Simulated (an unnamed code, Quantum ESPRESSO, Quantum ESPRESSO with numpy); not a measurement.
# Quantum ESPRESSO and the unnamed code on the carriers of CeO2 (invented, started as CdI2), part 2 of 4

Aim: do two plane-wave programs agree on the gap, masses and deformation potentials of CeO2 (invented, started as CdI2)?

Quantum ESPRESSO 7.5 and the unnamed code; DFT PBE, scalar-relativistic, plane waves, SSSP efficiency pseudopotentials (the session's first sound run).

So far, gap on the ground-state mesh (eV): step 2 (ground state, Quantum ESPRESSO) 2.30.

## 3. Bands over the whole zone, Quantum ESPRESSO

Transport needs the bands over the whole zone. They are solved at fixed density on 18×18×10 points, with empty bands.

Input file nscf.in:

```
&control
  verbosity = 'high'
   calculation = 'nscf'
   prefix = 'x'
   outdir = './tmp'
   pseudo_dir = './pseudo'
/
&system
  nbnd = 21
   ibrav = 0
   nat = 3
   ntyp = 2
   ecutwfc = 60.0
   ecutrho = 480.0
   occupations = 'fixed'
/
&electrons
  diago_full_acc = .true.
  diago_thr_init = 1.0d-9
   conv_thr = 1.0d-12
   mixing_beta = 0.7
   electron_maxstep = 100
/
ATOMIC_SPECIES
 Ce    140.1160  Ce.upf
 O      15.9990  O.upf
CELL_PARAMETERS angstrom
     3.621493131    0.000000000    0.000000000
    -1.810746566    3.136305051    0.000000000
     0.000000000    0.000000000    5.416138887
ATOMIC_POSITIONS crystal
 Ce     0.000000000   0.000000000   0.000000000
 O      0.333333333   0.666666667   0.167208150
 O      0.666666667   0.333333333   0.832791850
K_POINTS automatic
 18 18 10 0 0 0
```

Run with:

```sh
$ OMP_NUM_THREADS=1 mpirun -n 4 pw.x -nk 4 -in nscf.in > nscf.out
```

The program printed:

```text
[banner, memory and clock lines left out]
Program PWSCF v.7.5

     file Ce.upf: wavefunction(s)  6S 0P 5D 0D 4F 0F renormalized
     file O.upf: wavefunction(s)  2P renormalized

     Atomic positions and unit cell read from directory:
     ./tmp/x.save/

     Message from routine setup:
     using ibrav=0 with symmetry is DISCOURAGED, use correct ibrav instead

     G-vector sticks info

     bravais-lattice index     =            0
     lattice parameter (alat)  =       6.8436  a.u.
     unit-cell volume          =     415.1379 (a.u.)^3
     number of atoms/cell      =            3
     number of atomic types    =            2
     number of electrons       =        24.00
     number of Kohn-Sham states=           21
     kinetic-energy cutoff     =      60.0000  Ry
     charge density cutoff     =     480.0000  Ry
     Exchange-correlation= SLA  PW   PBX  PBC
                           (   1   4   3   4   0   0   0)

     celldm(1)=   6.843630  celldm(2)=   0.000000  celldm(3)=   0.000000
     celldm(4)=   0.000000  celldm(5)=   0.000000  celldm(6)=   0.000000

     crystal axes: (cart. coord. in units of alat)
               a(1) = (   1.000000   0.000000   0.000000 )
               a(2) = (  -0.500000   0.866025   0.000000 )
               a(3) = (   0.000000   0.000000   1.495554 )

     reciprocal axes: (cart. coord. in units 2 pi/alat)
               b(1) = (  1.000000  0.577350 -0.000000 )
               b(2) = (  0.000000  1.154701  0.000000 )
               b(3) = (  0.000000 -0.000000  0.668648 )

     PseudoPot. # 1 for Ce read from file:
     ./pseudo/Ce.upf
     Pseudo is Projector augmented-wave + core cor, Zval = 12.0
     Shape of augmentation charge: BESSEL
     Using radial grid of 1102 points,  8 beta functions with:
                l(1) =   0
                l(2) =   0
                l(3) =   1
                l(4) =   1
                l(5) =   2
                l(6) =   2
                l(7) =   3
                l(8) =   3
     Q(r) pseudized with 0 coefficients

     PseudoPot. # 2 for O  read from file:
     ./pseudo/O.upf
     Pseudo is Projector augmented-wave + core cor, Zval =  6.0
     Shape of augmentation charge: BESSEL
     Using radial grid of 1095 points,  4 beta functions with:
                l(1) =   0
                l(2) =   0
                l(3) =   1
                l(4) =   1
     Q(r) pseudized with 0 coefficients

     atomic species   valence    mass     pseudopotential
     Ce               12.00   140.11600     Ce( 1.00)
     O                 6.00    15.99900     O ( 1.00)

     12 Sym. Ops., with inversion, found

   Cartesian axes

     site n.     atom                  positions (alat units)
         1        Ce     tau(   1) = (   0.0000000   0.0000000   0.0000000  )
         2        O      tau(   2) = (  -0.0000000   0.5773503   0.2500688  )
         3        O      tau(   3) = (   0.5000000   0.2886751   1.2454853  )

   Crystallographic axes

     site n.     atom                  positions (cryst. coord.)
         1        Ce     tau(   1) = (  0.0000000  0.0000000  0.0000000  )
         2        O      tau(   2) = (  0.3333333  0.6666667  0.1672082  )
         3        O      tau(   3) = (  0.6666667  0.3333333  0.8327919  )

     number of k points=   330
                       cart. coord. in units 2pi/alat
        k(    1) = (   0.0000000   0.0000000   0.0000000), wk =   0.0006173
        k(    2) = (   0.0000000   0.0000000   0.0668648), wk =   0.0012346
        k(    3) = (   0.0000000   0.0000000   0.1337297), wk =   0.0012346
        k(    4) = (   0.0000000   0.0000000   0.2005945), wk =   0.0012346
        k(    5) = (   0.0000000   0.0000000   0.2674594), wk =   0.0012346
        k(    6) = (   0.0000000   0.0000000  -0.3343242), wk =   0.0006173
        [...]

                       cryst. coord.
        k(    1) = (   0.0000000   0.0000000   0.0000000), wk =   0.0006173
        k(    2) = (   0.0000000   0.0000000   0.1000000), wk =   0.0012346
        k(    3) = (   0.0000000   0.0000000   0.2000000), wk =   0.0012346
        k(    4) = (   0.0000000   0.0000000   0.3000000), wk =   0.0012346
        k(    5) = (   0.0000000   0.0000000   0.4000000), wk =   0.0012346
        k(    6) = (   0.0000000   0.0000000  -0.5000000), wk =   0.0006173
        [...]

     Dense  grid:    73685 G-vectors     FFT dimensions: (  48,  48,  72)

     Smooth grid:    26067 G-vectors     FFT dimensions: (  36,  36,  54)

     The potential is recalculated from file :
     ./tmp/x.save/charge-density

     Starting wfcs are   40 randomized atomic wfcs
     Checking if some PAW data can be deallocated...
       PAW data deallocated on    2 nodes for type:  1
       PAW data deallocated on    2 nodes for type:  2

     Band Structure Calculation
     Davidson diagonalization with overlap

     Computing kpt #:     1  of    83 on this pool

     Computing kpt #:     2  of    83 on this pool

     Computing kpt #:     3  of    83 on this pool

     Computing kpt #:     4  of    83 on this pool

     Computing kpt #:     5  of    83 on this pool

     Computing kpt #:     6  of    83 on this pool

     Computing kpt #:     7  of    83 on this pool

     Computing kpt #:     8  of    83 on this pool

     Computing kpt #:     9  of    83 on this pool

     Computing kpt #:    10  of    83 on this pool

     Computing kpt #:    11  of    83 on this pool

     Computing kpt #:    12  of    83 on this pool

     Computing kpt #:    13  of    83 on this pool

     Computing kpt #:    14  of    83 on this pool

     Computing kpt #:    15  of    83 on this pool

     Computing kpt #:    16  of    83 on this pool

[...]
Computing kpt #:    76  of    83 on this pool

     Computing kpt #:    77  of    83 on this pool

     Computing kpt #:    78  of    83 on this pool

     Computing kpt #:    79  of    83 on this pool

     Computing kpt #:    80  of    83 on this pool

     Computing kpt #:    81  of    83 on this pool

     Computing kpt #:    82  of    83 on this pool

     Computing kpt #:    83  of    83 on this pool

     ethr =  1.00E-09,  avg # of iterations = 34.0

     End of band structure calculation

          k = 0.0000 0.0000 0.0000 (  3283 PWs)   bands (ev):

   -27.7508 -12.5187 -11.0517  -9.8593  -9.8593  -8.1179   1.5382   1.5382
     2.3318   3.8100   4.0728   4.0728   6.7088   6.8922   6.8922   7.2205
     7.8562   7.8845   7.8845   9.8030  11.1411

          k = 0.0000 0.0000 0.0669 (  3289 PWs)   bands (ev):

   -27.7507 -12.5206 -11.0501  -9.8593  -9.8593  -8.1181   1.5388   1.5388
     2.3563   3.7817   4.0714   4.0714   6.7053   6.8925   6.8925   7.2205
     7.8474   7.8842   7.8842   9.8919  11.1351

          k = 0.0000 0.0000 0.1337 (  3271 PWs)   bands (ev):

   -27.7507 -12.5254 -11.0460  -9.8592  -9.8592  -8.1186   1.5405   1.5405
     2.4256   3.7031   4.0678   4.0678   6.6966   6.8934   6.8934   7.2205
     7.8268   7.8834   7.8834  10.1495  11.1194

          k = 0.0000 0.0000 0.2006 (  3277 PWs)   bands (ev):

   -27.7506 -12.5313 -11.0409  -9.8590  -9.8590  -8.1193   1.5425   1.5425
     2.5241   3.5932   4.0634   4.0634   6.6865   6.8944   6.8944   7.2205
     7.8051   7.8825   7.8825  10.5546  11.1001

     [... levels at further points cut ...]
          k =-0.2778 0.5453-0.2675 (  3241 PWs)   bands (ev):

   -27.4780 -13.4050 -12.8979 -10.3122  -8.4960  -7.8731   2.8011   3.3910
     3.4289   3.7965   3.9257   4.1740   6.8792   6.9077   6.9127   7.0321
     7.0790   7.2584   7.7109  10.9003  11.6819

     highest occupied, lowest unoccupied level (ev):     4.3769    6.6758

     XML data file, pseudopotentials, collected wavefunctions
```

Numbers from this step:

```yaml
gap_on_the_band_mesh: 2.299 eV
```

## 4. Effective masses, Quantum ESPRESSO

The curvature is taken from levels at small steps around each extremum, in 13 directions and at two step lengths.

bands.in, as its differences from nscf.in of step 3:

```diff
@@ -2,3 +2,3 @@
   verbosity = 'high'
-   calculation = 'nscf'
+   calculation = 'bands'
    prefix = 'x'
@@ -34,3 +34,12 @@
  O      0.666666667   0.333333333   0.832791850
-K_POINTS automatic
- 18 18 10 0 0 0
+K_POINTS crystal
+ 159
+   0.000000000  0.000000000 -0.500000000 1
+   0.023055141 -0.011527571 -0.500000000 1
+   0.000000000  0.019966338 -0.500000000 1
+   0.000000000  0.000000000 -0.465519789 1
+   0.016302447  0.005967110 -0.500000000 1
+   0.016302447 -0.022269556 -0.500000000 1
+   0.016302447 -0.008151223 -0.475618809 1
+   0.016302447 -0.008151223 -0.524381191 1
+      [... 151 more points cut here ...]
```

Run with:

```sh
$ OMP_NUM_THREADS=1 mpirun -n 4 pw.x -nk 4 -in bands.in > bands.out
```

The program printed:

```text
[banner, memory and clock lines left out]
Program PWSCF v.7.5

     file Ce.upf: wavefunction(s)  6S 0P 5D 0D 4F 0F renormalized
     file O.upf: wavefunction(s)  2P renormalized

     Atomic positions and unit cell read from directory:
     ./tmp/x.save/

     Message from routine setup:
     using ibrav=0 with symmetry is DISCOURAGED, use correct ibrav instead

     G-vector sticks info

     bravais-lattice index     =            0
     lattice parameter (alat)  =       6.8436  a.u.
     unit-cell volume          =     415.1379 (a.u.)^3
     number of atoms/cell      =            3
     number of atomic types    =            2
     number of electrons       =        24.00
     number of Kohn-Sham states=           21
     kinetic-energy cutoff     =      60.0000  Ry
     charge density cutoff     =     480.0000  Ry
     Exchange-correlation= SLA  PW   PBX  PBC
                           (   1   4   3   4   0   0   0)

     celldm(1)=   6.843630  celldm(2)=   0.000000  celldm(3)=   0.000000
     celldm(4)=   0.000000  celldm(5)=   0.000000  celldm(6)=   0.000000

     crystal axes: (cart. coord. in units of alat)
               a(1) = (   1.000000   0.000000   0.000000 )
               a(2) = (  -0.500000   0.866025   0.000000 )
               a(3) = (   0.000000   0.000000   1.495554 )

     reciprocal axes: (cart. coord. in units 2 pi/alat)
               b(1) = (  1.000000  0.577350 -0.000000 )
               b(2) = (  0.000000  1.154701  0.000000 )
               b(3) = (  0.000000 -0.000000  0.668648 )

     PseudoPot. # 1 for Ce read from file:
     ./pseudo/Ce.upf
     Pseudo is Projector augmented-wave + core cor, Zval = 12.0
     Shape of augmentation charge: BESSEL
     Using radial grid of 1102 points,  8 beta functions with:
                l(1) =   0
                l(2) =   0
                l(3) =   1
                l(4) =   1
                l(5) =   2
                l(6) =   2
                l(7) =   3
                l(8) =   3
     Q(r) pseudized with 0 coefficients

     PseudoPot. # 2 for O  read from file:
     ./pseudo/O.upf
     Pseudo is Projector augmented-wave + core cor, Zval =  6.0
     Shape of augmentation charge: BESSEL
     Using radial grid of 1095 points,  4 beta functions with:
                l(1) =   0
                l(2) =   0
                l(3) =   1
                l(4) =   1
     Q(r) pseudized with 0 coefficients

     atomic species   valence    mass     pseudopotential
     Ce               12.00   140.11600     Ce( 1.00)
     O                 6.00    15.99900     O ( 1.00)

     12 Sym. Ops., with inversion, found

   Cartesian axes

     site n.     atom                  positions (alat units)
         1        Ce     tau(   1) = (   0.0000000   0.0000000   0.0000000  )
         2        O      tau(   2) = (  -0.0000000   0.5773503   0.2500688  )
         3        O      tau(   3) = (   0.5000000   0.2886751   1.2454853  )

   Crystallographic axes

     site n.     atom                  positions (cryst. coord.)
         1        Ce     tau(   1) = (  0.0000000  0.0000000  0.0000000  )
         2        O      tau(   2) = (  0.3333333  0.6666667  0.1672082  )
         3        O      tau(   3) = (  0.6666667  0.3333333  0.8327919  )

     number of k points=   159
                       cart. coord. in units 2pi/alat
        k(    1) = (   0.0000000   0.0000000  -0.3343242), wk =   0.0125786
        k(    2) = (   0.0230551  -0.0000000  -0.3343242), wk =   0.0125786
        k(    3) = (   0.0000000   0.0230551  -0.3343242), wk =   0.0125786
        k(    4) = (   0.0000000   0.0000000  -0.3112691), wk =   0.0125786
        k(    5) = (   0.0163024   0.0163024  -0.3343242), wk =   0.0125786
        k(    6) = (   0.0163024  -0.0163024  -0.3343242), wk =   0.0125786
        [...]

                       cryst. coord.
        k(    1) = (   0.0000000   0.0000000  -0.5000000), wk =   0.0125786
        k(    2) = (   0.0230551  -0.0115276  -0.5000000), wk =   0.0125786
        k(    3) = (   0.0000000   0.0199663  -0.5000000), wk =   0.0125786
        k(    4) = (   0.0000000   0.0000000  -0.4655198), wk =   0.0125786
        k(    5) = (   0.0163024   0.0059671  -0.5000000), wk =   0.0125786
        k(    6) = (   0.0163024  -0.0222696  -0.5000000), wk =   0.0125786
        [...]

     Dense  grid:    73685 G-vectors     FFT dimensions: (  48,  48,  72)

     Smooth grid:    26067 G-vectors     FFT dimensions: (  36,  36,  54)

     The potential is recalculated from file :
     ./tmp/x.save/charge-density

     Starting wfcs are   40 randomized atomic wfcs
     Checking if some PAW data can be deallocated...
       PAW data deallocated on    2 nodes for type:  1
       PAW data deallocated on    2 nodes for type:  2

     Band Structure Calculation
     Davidson diagonalization with overlap

     Computing kpt #:     1  of    40 on this pool

     Computing kpt #:     2  of    40 on this pool

     Computing kpt #:     3  of    40 on this pool

     Computing kpt #:     4  of    40 on this pool

     Computing kpt #:     5  of    40 on this pool

     Computing kpt #:     6  of    40 on this pool

     Computing kpt #:     7  of    40 on this pool

     Computing kpt #:     8  of    40 on this pool

     Computing kpt #:     9  of    40 on this pool

     Computing kpt #:    10  of    40 on this pool

     Computing kpt #:    11  of    40 on this pool

     Computing kpt #:    12  of    40 on this pool

     Computing kpt #:    13  of    40 on this pool

     Computing kpt #:    14  of    40 on this pool

     Computing kpt #:    15  of    40 on this pool

     Computing kpt #:    16  of    40 on this pool

[...]
Computing kpt #:    33  of    40 on this pool

     Computing kpt #:    34  of    40 on this pool

     Computing kpt #:    35  of    40 on this pool

     Computing kpt #:    36  of    40 on this pool

     Computing kpt #:    37  of    40 on this pool

     Computing kpt #:    38  of    40 on this pool

     Computing kpt #:    39  of    40 on this pool

     Computing kpt #:    40  of    40 on this pool

     ethr =  1.00E-09,  avg # of iterations = 32.2

     End of band structure calculation

          k = 0.0000 0.0000-0.3343 (  3326 PWs)   bands (ev):

   -27.7505 -12.5379 -11.0354  -9.8589  -9.8589  -8.1200   1.5447   1.5447
     2.6646   3.4401   4.0583   4.0583   6.6758   6.8956   6.8956   7.2205
     7.7846   7.8814   7.8814  11.0787  11.0787

          k = 0.0231-0.0000-0.3343 (  3318 PWs)   bands (ev):

   -27.7496 -12.5353 -11.0712  -9.8607  -9.8235  -8.1264   1.5501   1.5529
     2.6654   3.4418   4.0564   4.0583   6.6765   6.8954   6.8962   7.2202
     7.7847   7.8755   7.8775  11.0791  11.0871

          k = 0.0000 0.0231-0.3343 (  3316 PWs)   bands (ev):

   -27.7496 -12.5353 -11.0712  -9.8607  -9.8235  -8.1264   1.5501   1.5530
     2.6653   3.4418   4.0565   4.0583   6.6765   6.8954   6.8962   7.2202
     7.7847   7.8755   7.8775  11.0791  11.0871

          k = 0.0000 0.0000-0.3113 (  3326 PWs)   bands (ev):

   -27.7505 -12.5377 -11.0356  -9.8589  -9.8589  -8.1200   1.5447   1.5447
     2.6590   3.4462   4.0585   4.0585   6.6762   6.8956   6.8956   7.2205
     7.7852   7.8814   7.8814  11.0795  11.0795

     [... levels at further points cut ...]
          k = 0.2423 0.3469-0.3609 (  3251 PWs)   bands (ev):

   -27.5438 -13.3954 -12.2404 -10.3916  -8.9095  -7.6771   2.5156   2.7892
     3.0047   3.6594   4.1355   4.3765   6.8266   6.8805   6.9613   7.0739
     7.1773   7.3986   7.7662  11.3520  11.3684

     XML data file, pseudopotentials, collected wavefunctions
```

This step gave:

```
gap                             : 2.297 eV
least direct gap at the extrema : 2.451 eV
```

Principal masses from central differences at 0.008 and 0.03 1/Å; none where several bands meet, where no mass tensor could be fitted or where the gap at the point is too small for a parabola; 0.04 and 0.08 1/Å away from Γ, extrapolated to zero step, since the plane-wave count jumps with k. Band extrema:

```csv
band,point,k1,k2,k3,valleys in the zone,degeneracy,E - E_VBM (eV),direct gap there (eV),m1 (m_e),m2 (m_e),m3 (m_e),DOS mass of one valley (m_e),conductivity mass (m_e),non-parabolicity (1/eV)
conduction,A,0,0,0.5,1,1,2.297,2.618,9.48,9.51,18.1,11.8,11.3,-
conduction,M,0,-0.5,0,3,1,2.435,2.566,-,-,-,-,-,-
valence,"(0.22,0.22,-0.5)",0.2157,0.2157,0.5,6,1,0,2.451,1.33,9.74,22.5,6.62,3.33,-
```

Cartesian directions of the cell. Directional masses, by row:

```csv
band,point,branch from the edge,offset from the edge (eV),m along 100 (m_e),m along 010 (m_e),m along 001 (m_e),m along 110 (m_e),m along 101 (m_e),m along 011 (m_e),m along 111 (m_e)
conduction,A,1,0,9.43,9.46,18.2,9.57,12.4,12.5,11.2
conduction,M,1,0,3.28,9.74,-,4.9,6.35,16.5,7.08
conduction,M,2,0.0219,13.8,4.95,-,7.25,25.8,9.63,10.6
valence,"(0.22,0.22,-0.5)",1,0,4.49,1.73,10.1,1.42,5.76,3.01,1.97
```

The refined gap is 2.297 eV, within a few meV of the value on the ground-state mesh. Spin–orbit coupling is left out, and with these heavy atoms it can move the edges and change the masses.

## 5. Transport from the interpolated bands, Quantum ESPRESSO

The bands are interpolated by star functions and summed on a fine mesh. With rigid bands and one relaxation time τ, the Seebeck coefficient is free of τ and the conductivities scale with it.

This step: DFT PBE, scalar-relativistic, plane waves, SSSP efficiency pseudopotentials (Quantum ESPRESSO with numpy post-processing).

Numbers from this step:

```
hole density-of-states mass at 300 K     : 20.3 m_e, all valleys
electron density-of-states mass at 300 K : 13.8 m_e, all valleys; rough where light
gap used                                 : 2.297 eV
```

Mean of the diagonal. The Seebeck coefficient by n-type doping:

```csv
n-type doping (cm^-3),300 K (μV/K),600 K (μV/K),900 K (μV/K)
1.0e17,-989,-1087,-1121
1.0e18,-790,-889,-959
3.0e18,-696,-794,-865
1.0e19,-592,-691,-761
3.0e19,-497,-596,-667
1.0e20,-394,-492,-563
3.0e20,-300,-398,-469
1.0e21,-198,-296,-366
```

Mean of the diagonal. Table of Seebeck coefficient by p-type doping:

```csv
p-type doping (cm^-3),300 K (μV/K),600 K (μV/K),900 K (μV/K)
1.0e17,1046,1094,1127
1.0e18,848,896,929
3.0e18,753,801,834
1.0e19,649,698,730
3.0e19,555,603,636
1.0e20,451,499,532
3.0e20,356,404,437
1.0e21,253,300,334
```

Settings: bands on 18×18×10 points, 1869 star functions (5 a point), sums on 96×96×55; no shift of the gap.

(Part 2 of 4 ends here.)

[Launcher and loader lines and one remark on files are left out of these logs.]

[Logs are printed without paths, hosts, clocks, repeated set-up lines and the standing remarks that a program may print on its own settings, such as how far it seeks lower states.]

[Hosts, paths, dates, database ids (printed as entryN), source tags and the programs' standing remarks are cut or masked in the printed files.]
